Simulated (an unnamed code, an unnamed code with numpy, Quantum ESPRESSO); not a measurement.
# Quantum ESPRESSO and the unnamed code on the carriers of KMgBr3 (invented, perovskite type), part 5 of 6

Aim: do two plane-wave programs agree on the gap, masses and deformation potentials of KMgBr3 (invented, perovskite type)?

Quantum ESPRESSO 7.5 and the unnamed code; DFT PBE, scalar-relativistic, plane waves, GBRV ultrasoft pseudopotentials (the session's first sound run).

So far, electron density-of-states mass at 300 K (m_e): step 5 (transport from the interpolated bands, Quantum ESPRESSO) 0.268.

**8. Modes, infrared intensities and the static constant, Quantum ESPRESSO**

The dynamical matrix is diagonalised with the sum rule, and the modes' dipoles give the ionic part of the static constant.

File dynmat.in:

```
&INPUT
  fildyn = 'g.dyn'
  asr    = 'simple'
  fileig = 'dynmat.eig'
  lperm  = .true.
/
```

On the command line:

```
dynmat.x -in dynmat.in > dynmat.out
```

Numbers of over 12 decimals in the logs are rounded to 6 here.

What it wrote:

```text
[banner, memory and clock lines left out]
Program DYNMAT v.7.5

     Reading Dynamical Matrix from file g.dyn
     ...Force constants read
     ...epsilon and Z* read
     A direction for q was not specified:TO-LO splitting will be absent

     Polarizability (A^3 units)
     multiply by 0.579227 for Clausius-Mossotti correction
        26.619943    0.000000    0.000000
         0.000000   26.619943    0.000000
         0.000000    0.000000   26.619943

     IR activities are in (D/A)^2/amu units

# mode   [cm-1]    [THz]      IR
    1     -0.00   -0.0000    0.0000
    2      0.00    0.0000    0.0000
    3      0.00    0.0000    0.0000
    4     29.11    0.8728    1.5958
    5     29.11    0.8728    1.5958
    6     29.11    0.8728    1.5958
    7     44.07    1.3211    0.0000
    8     44.07    1.3211    0.0000
    9     44.07    1.3211    0.0000
   10     84.19    2.5239    0.9477
   11     84.19    2.5239    0.9477
   12     84.19    2.5239    0.9477
   13    188.10    5.6391    5.9172
   14    188.10    5.6391    5.9172
   15    188.10    5.6391    5.9172

Electronic dielectric permittivity tensor (relative, adimensional)
         3.179314    0.000000    0.000000
         0.000000    3.179314    0.000000
         0.000000    0.000000    3.179314

 ... with zone-center polar mode contributions
        33.522076    0.000000    0.000000
         0.000000   33.522076    0.000000
         0.000000    0.000000   33.522076

   0.000000     0.014163   0.000000     0.000169   0.000000   )
 ( -0.128964   0.000000     0.133557   0.000000     0.000796   0.000000   )
 ( -0.128964   0.000000     0.066576   0.000000     0.001597   0.000000   )
 ( -0.064287   0.000000     0.133557   0.000000     0.001597   0.000000   )
     freq (    7) =       1.321054 [THz] =      44.065604 [cm-1]
 ( -0.000000   0.000000    -0.000000   0.000000     0.000000   0.000000   )
 ( -0.000000   0.000000     0.000000   0.000000    -0.000000   0.000000   )
 (  0.706931   0.000000     0.015734   0.000000    -0.000000   0.000000   )
 ( -0.706931   0.000000     0.000000   0.000000    -0.001051   0.000000   )
 ( -0.000000   0.000000    -0.015734   0.000000     0.001051   0.000000   )
     freq (    8) =       1.321054 [THz] =      44.065604 [cm-1]
 (  0.000000   0.000000     0.000000   0.000000     0.000000   0.000000   )
 (  0.000000   0.000000    -0.000000   0.000000    -0.000000   0.000000   )
 ( -0.015768   0.000000     0.704761   0.000000    -0.000000   0.000000   )
 (  0.015768   0.000000    -0.000000   0.000000    -0.055342   0.000000   )
 (  0.000000   0.000000    -0.704761   0.000000     0.055342   0.000000   )
     freq (    9) =       1.321054 [THz] =      44.065604 [cm-1]
 (  0.000000   0.000000     0.000000   0.000000     0.000000   0.000000   )
 (  0.000000   0.000000    -0.000000   0.000000    -0.000000   0.000000   )
 ( -0.000184   0.000000     0.055352   0.000000    -0.000000   0.000000   )
[...]
freq (   10) =       2.523899 [THz] =      84.188211 [cm-1]
[...]
freq (   11) =       2.523899 [THz] =      84.188211 [cm-1]
[...]
freq (   12) =       2.523899 [THz] =      84.188211 [cm-1]
[...]
freq (   13) =       5.639053 [THz] =     188.098560 [cm-1]
[...]
freq (   14) =       5.639053 [THz] =     188.098560 [cm-1]
[...]
( -0.000000   0.000000    -0.000000   0.000000    -0.412888   0.000000   )
 ( -0.000000   0.000000     0.000000   0.000000     0.071966   0.000000   )
 (  0.000000   0.000000    -0.000000   0.000000     0.071966   0.000000   )
     freq (   15) =       5.639053 [THz] =     188.098560 [cm-1]
 (  0.009114   0.000000     0.009156   0.000000     0.000000   0.000000   )
 ( -0.638456   0.000000    -0.641383   0.000000    -0.000000   0.000000   )
 ( -0.050771   0.000000    -0.051004   0.000000     0.000000   0.000000   )
 ( -0.050771   0.000000     0.292623   0.000000    -0.000000   0.000000   )
 (  0.291287   0.000000    -0.051004   0.000000    -0.000000   0.000000   )
 **************************************************************************
```

Unit eigenvectors of the mass-weighted matrix after the sum rule; no LO-TO term. The modes at Γ (shares of kinetic energy by element, %):

```
mode  frequency (cm⁻¹)          symmetry  K %  Mg %  Br %
   1               0.0  T_1u G_15 G_4- I   13     8    79
   2               0.0  T_1u G_15 G_4- I   13     8    79
   3               0.0  T_1u G_15 G_4- I   13     8    79
   4              29.1  T_1u G_15 G_4- I   85     0    15
   5              29.1  T_1u G_15 G_4- I   85     0    15
   6              29.1  T_1u G_15 G_4- I   85     0    15
   7              44.1    T_2u G_25 G_5-    0     0   100
   8              44.1    T_2u G_25 G_5-    0     0   100
   9              44.1    T_2u G_25 G_5-    0     0   100
  10              84.2  T_1u G_15 G_4- I    2    34    64
  11              84.2  T_1u G_15 G_4- I    2    34    64
  12              84.2  T_1u G_15 G_4- I    2    34    64
  13             188.1  T_1u G_15 G_4- I    0    58    42
  14             188.1  T_1u G_15 G_4- I    0    58    42
  15             188.1  T_1u G_15 G_4- I    0    58    42
```

Each mode apart, no LO-TO term. Lines of the infrared spectrum (strongest = 100):

```
position (cm⁻¹)  lines merged             label  IR intensity, relative
             29             3  T_1u G_15 G_4- I                      27
             44             3    T_2u G_25 G_5-                     0.0
             84             3  T_1u G_15 G_4- I                      16
            188             3  T_1u G_15 G_4- I                     100
```

ε₀ (ions relaxed, fixed cell):

```
33.52  0.00  0.00
 0.00 33.52  0.00
 0.00  0.00 33.52
```

The highest mode in this list at Γ, 188.1 cm⁻¹, has its largest share on Mg (58 % of the kinetic energy). The infrared spectrum is led by the line at 188 cm⁻¹ (T_1u G_15 G_4- I), followed by 29 (T_1u G_15 G_4- I) and 84 (T_1u G_15 G_4- I).

**9. Bands over the whole zone, the unnamed code**

This step: DFT PBE, scalar-relativistic, plane waves, PAW; PAW set soft_1 (unnamed code).

File input.yaml:

```yaml
crystal:
  lattice:
    - [5.354254915, 0.0, 0.0]
    - [0.0, 5.354254915, 0.0]
    - [0.0, 0.0, 5.354254915]
  atoms:
    - { symbol: K, position: [0.0, 0.0, 0.0] }
    - { symbol: Mg, position: [0.5, 0.5, 0.5] }
    - { symbol: Br, position: [0.5, 0.5, 0.0] }
    - { symbol: Br, position: [0.5, 0.0, 0.5] }
    - { symbol: Br, position: [0.0, 0.5, 0.5] }
kpoints:
  mp_grid: { grid: [4, 4, 4] }
  band_path:
    path:
      - [[0.0, 0.0, 0.0], [0.0, 0.5, 0.0], [0.5, 0.5, 0.0], [0.0, 0.0, 0.0], [0.5, 0.5, 0.5], [0.0, 0.5, 0.0]]
      - [[0.5, 0.5, 0.5], [0.5, 0.5, 0.0]]
    npoints: 8
hamiltonian:
  xc: pbe
  pseudopotentials: { kind: paw, paw: { folder: soft_1 } }
scf:
  occupations: { method: gaussian, width: 0.01 }
  n_extra_bands: 11
output:
  eigenvalues: true
  boltztrap: { nscf_kmesh: [10, 10, 10] }
checkpoint:
  read: start.run
  write: ck
  compress: false
  write_wavefunctions: false
  write_every: 100000
```

On the command line:

```
dft run input.yaml --threads 4 --pin off --max-ram 9216MiB --backend cpu --events-out ev --progress --plain --runs-dir out
```

What it wrote:

```text
Warning: checkpoint.read: basis.xc_grid differs: saved 2, current 1 (points along each axis for each point of the dense box; where the key is left out runs that use forces, runs that use the stress, dielectric runs by a finite field, finite-displacement phonons, runs of phonons.displacement_patterns under a GGA or a meta-GGA, phonons by method: dfpt, dielectric runs by the response, runs on support functions, runs on [...]
[...]
--- Band table (eV; the first three rows and the last of 10) ---
  k-point 0: bands = [... 16 lower, 1.6247, 1.9209, 1.9209, 1.9209, 5.0648, 6.6999, 8.5711, 8.5711, ... 7 higher]
  k-point 1: bands = [... 16 lower, 1.4548, 1.5073, 1.8237, 1.8237, 6.0231, 7.3837, 8.8775, 9.2004, ... 7 higher]
  k-point 2: bands = [... 16 lower, 1.2177, 1.3978, 1.7792, 1.7792, 7.2655, 8.6763, 8.7087, 9.9234, ... 7 higher]
  k-point 9: bands = [... 16 lower, 1.3210, 2.3921, 2.3921, 2.3921, 7.7339, 8.0454, 8.0454, 8.0454, ... 7 higher]
[key lines of the parts left out:]
SCF converged after 3 iterations
Free energy (F): -11818.955723 eV
Fermi energy:    3.728495 eV
```

Elapsed: 5.5 s, on 4 threads; peak memory 0.52 GiB; 20 s of CPU time.

Numbers from this step:

| Property | Result |
| --- | --- |
| free energy | -11818.9557 eV |
| energy per atom | -2363.7911 eV |
| volume per atom | 30.70 Å³/atom |
| gap on the ground-state mesh | 2.673 eV |
| direct gap on the ground-state mesh | 3.144 eV |

The electronic bands at the labelled points (eV, zero at the Fermi level of the run; v1 is the highest filled band, c1 the lowest empty one):

```
    point     v4     v3     v2     v1    c1    c2    c3    c4
        Γ  -2.10  -1.81  -1.81  -1.81  1.34  2.97  4.84  4.84
  halfway  -2.27  -2.22  -1.91  -1.91  2.29  3.65  5.15  5.47
        X  -2.51  -2.33  -1.95  -1.95  3.54  4.95  4.98  6.20
  halfway  -2.52  -2.22  -2.12  -1.70  4.05  5.31  5.53  5.85
        M  -2.54  -2.54  -2.42  -1.35  5.43  5.44  5.44  5.63
  halfway  -2.33  -2.12  -2.10  -1.74  2.93  4.21  5.62  5.64
        Γ  -2.10  -1.81  -1.81  -1.81  1.34  2.97  4.84  4.84
  halfway  -2.83  -1.75  -1.75  -1.75  3.28  4.49  5.71  5.71
        R  -2.41  -1.34  -1.34  -1.34  4.00  4.32  4.32  4.32
  halfway  -2.59  -1.85  -1.75  -1.62  4.17  4.91  5.26  5.65
        X  -2.51  -2.33  -1.95  -1.95  3.54  4.95  4.98  6.20
jump to R  -2.41  -1.34  -1.34  -1.34  4.00  4.32  4.32  4.32
  halfway  -2.41  -1.74  -1.74  -1.35  4.57  4.81  4.81  4.96
        M  -2.54  -2.54  -2.42  -1.35  5.43  5.44  5.44  5.63
```

The path shows an indirect gap of 2.67 eV (valence top at R, conduction bottom at Γ). The least direct gap is 3.14 eV.

**10. Effective masses, the unnamed code**

input.yaml, the sections that differ from step 9:

```yaml
kpoints:
  mp_grid: { grid: [4, 4, 4] }
output:
  eigenvalues: true
  eigenstates:
    kpoints:
      - [0.0, 0.0, 0.0]
      - [0.006817249, 0.0, 0.0]
      - [0.0, 0.006817249, 0.0]
      - [0.0, 0.0, 0.006817249]
      - [0.004820523, 0.004820523, 0.0]
      - [0.004820523, -0.004820523, 0.0]
      - [0.004820523, 0.0, 0.004820523]
      - [0.004820523, 0.0, -0.004820523]
      [... 151 more points cut here ...]
# crystal, hamiltonian, scf, checkpoint: as in step 9
```

What it wrote:

```text
[...]
Crystal: 5 atoms, lattice volume = 153.496 Å³
Basis set: ecut = 420 eV, 2969 PW (Γ)
Bands: 31, of which v1, the nominal top of the filled ones, is band 20 counted from 1 (19 counted from 0)
Symmetry: 48 space group operations
[...]
k-points: 10 of 64
[...]
--- Band table (eV; the first three rows and the last of 10) ---
  k-point 0: bands = [... 16 lower, 1.6247, 1.9209, 1.9209, 1.9209, 5.0648, 6.6999, 8.5711, 8.5711, ... 7 higher]
  k-point 1: bands = [... 16 lower, 1.4548, 1.5073, 1.8237, 1.8237, 6.0231, 7.3837, 8.8775, 9.2004, ... 7 higher]
  k-point 2: bands = [... 16 lower, 1.2177, 1.3978, 1.7792, 1.7792, 7.2655, 8.6763, 8.7087, 9.9234, ... 7 higher]
  k-point 9: bands = [... 16 lower, 1.3210, 2.3921, 2.3921, 2.3921, 7.7339, 8.0454, 8.0454, 8.0454, ... 7 higher]
[key lines of the parts left out:]
SCF converged after 3 iterations
Free energy (F): -11818.955723 eV
Fermi energy:    3.728495 eV
```

The job ended after 8.9 s (4 threads; peak memory 0.67 GiB; 34 s of CPU time).

Numbers from this step:

```yaml
gap: 2.673 eV
least_direct_gap_at_the_extrema: 3.144 eV
```

Principal masses from central differences at 0.008 and 0.03 1/Å; none where several bands meet, where no mass tensor could be fitted or where the gap at the point is too small for a parabola. Band extrema:

```
      band  point    k1    k2    k3  valleys in the zone  degeneracy  E - E_VBM (eV)  direct gap there (eV)  m1 (m_e)  m2 (m_e)  m3 (m_e)  DOS mass of one valley (m_e)  conductivity mass (m_e)  non-parabolicity (1/eV)
conduction      Γ     0     0     0                    1           1           2.673                  3.144      0.27      0.27      0.27                          0.27                     0.27                        -
   valence      R  -0.5  -0.5  -0.5                    1           3               0                  5.342         -         -         -                             -                        -                        -
   valence      Γ     0     0     0                    1           3         -0.4712                  3.144         -         -         -                             -                        -                        -
```

Cartesian directions of the cell. Directional masses, by row:

```
      band  point  branch from the edge  offset from the edge (eV)  m along 100 (m_e)  m along 010 (m_e)  m along 001 (m_e)  m along 110 (m_e)  m along 101 (m_e)  m along 011 (m_e)  m along 111 (m_e)
conduction      Γ                     1                          0              0.269              0.269              0.269               0.27               0.27               0.27               0.27
   valence      R                     1                          0               27.9               27.9               27.9               2.32               2.32               2.32               1.78
   valence      R                     2                          0               0.72               0.72               0.72                  1                  1                  1              0.891
   valence      R                     3                          0               0.72               0.72               0.72              0.723              0.723              0.723              0.891
   valence      Γ                     1                          0                1.9                1.9                1.9               8.12               8.12               8.12               3.94
   valence      Γ                     2                          0                1.9                1.9                1.9               1.89               1.89               1.89               3.94
   valence      Γ                     3                          0              0.371              0.371              0.371              0.322              0.322              0.322              0.309
```

The refined gap is 2.673 eV, within a few meV of the value on the ground-state mesh. The valence top is threefold here, which spin–orbit coupling would split.

**11. Transport from the interpolated bands, the unnamed code**

This step: DFT PBE, scalar-relativistic, plane waves, PAW; PAW set soft_1 (unnamed code with numpy post-processing).

Numbers from this step:

| Item | Value |
| --- | --- |
| electron density-of-states mass at 300 K | 0.269 m_e, all valleys; rough where light |
| gap used | 2.673 eV |

Mean of the diagonal. Seebeck coefficient against n-type doping:

```
n-type doping (cm^-3)  300 K (μV/K)  600 K (μV/K)  900 K (μV/K)
               1.0e17          -521          -615          -671
               1.0e18          -324          -418          -473
               3.0e18          -235          -325          -379
               1.0e19          -146          -227          -279
               3.0e19         -82.9          -147          -193
               1.0e20           -41         -79.4          -113
               3.0e20         -20.8         -41.6         -61.8
               1.0e21         -11.5         -21.3             -
```

Mean of the diagonal. Seebeck coefficient against p-type doping:

```
p-type doping (cm^-3)  300 K (μV/K)  600 K (μV/K)  900 K (μV/K)
               1.0e17           904           969          1007
               1.0e18           705           770           809
               3.0e18           611           676           714
               1.0e19           507           572           610
               3.0e19           412           477           516
               1.0e20           309           374           412
               3.0e20           216           280           318
               1.0e21           119           178           215
```

Settings: bands on 10×10×10 points, 416 star functions (5 a point), sums on 70×70×70; no shift of the gap.

The thermal density-of-states mass of electrons, 0.27 mₑ, agrees with 0.27 mₑ from the curvature and the valley count.

**12. Deformation potentials, the unnamed code**

Numbers from this step:

```
bulk modulus                    : 25.7 GPa
conduction volume potential     : -1.174 eV, from the deepest semicore band
valence volume potential        : 2.55 eV, from the deepest semicore band
C11                             : 45.8 GPa
C12                             : 15.6 GPa
effective acoustic potentials   : 1.17 eV, electrons, as the scattering model takes them: the volume part, with a shear part where a uniaxial potential or b and d were obtained; below cubic symmetry the r.m.s. over the strain directions that were run, each counted once
pressure coefficient of the gap : 145.1 meV/GPa
```

[end of part 5 of 6]

[Launcher and loader lines and one remark on files are left out of these logs.]

[Logs are printed without paths, hosts, clocks, repeated set-up lines and the standing remarks that a program may print on its own settings, such as how far it seeks lower states.]

[Hosts, paths, dates, database ids (printed as entryN), source tags and the programs' standing remarks are cut or masked in the printed files.]
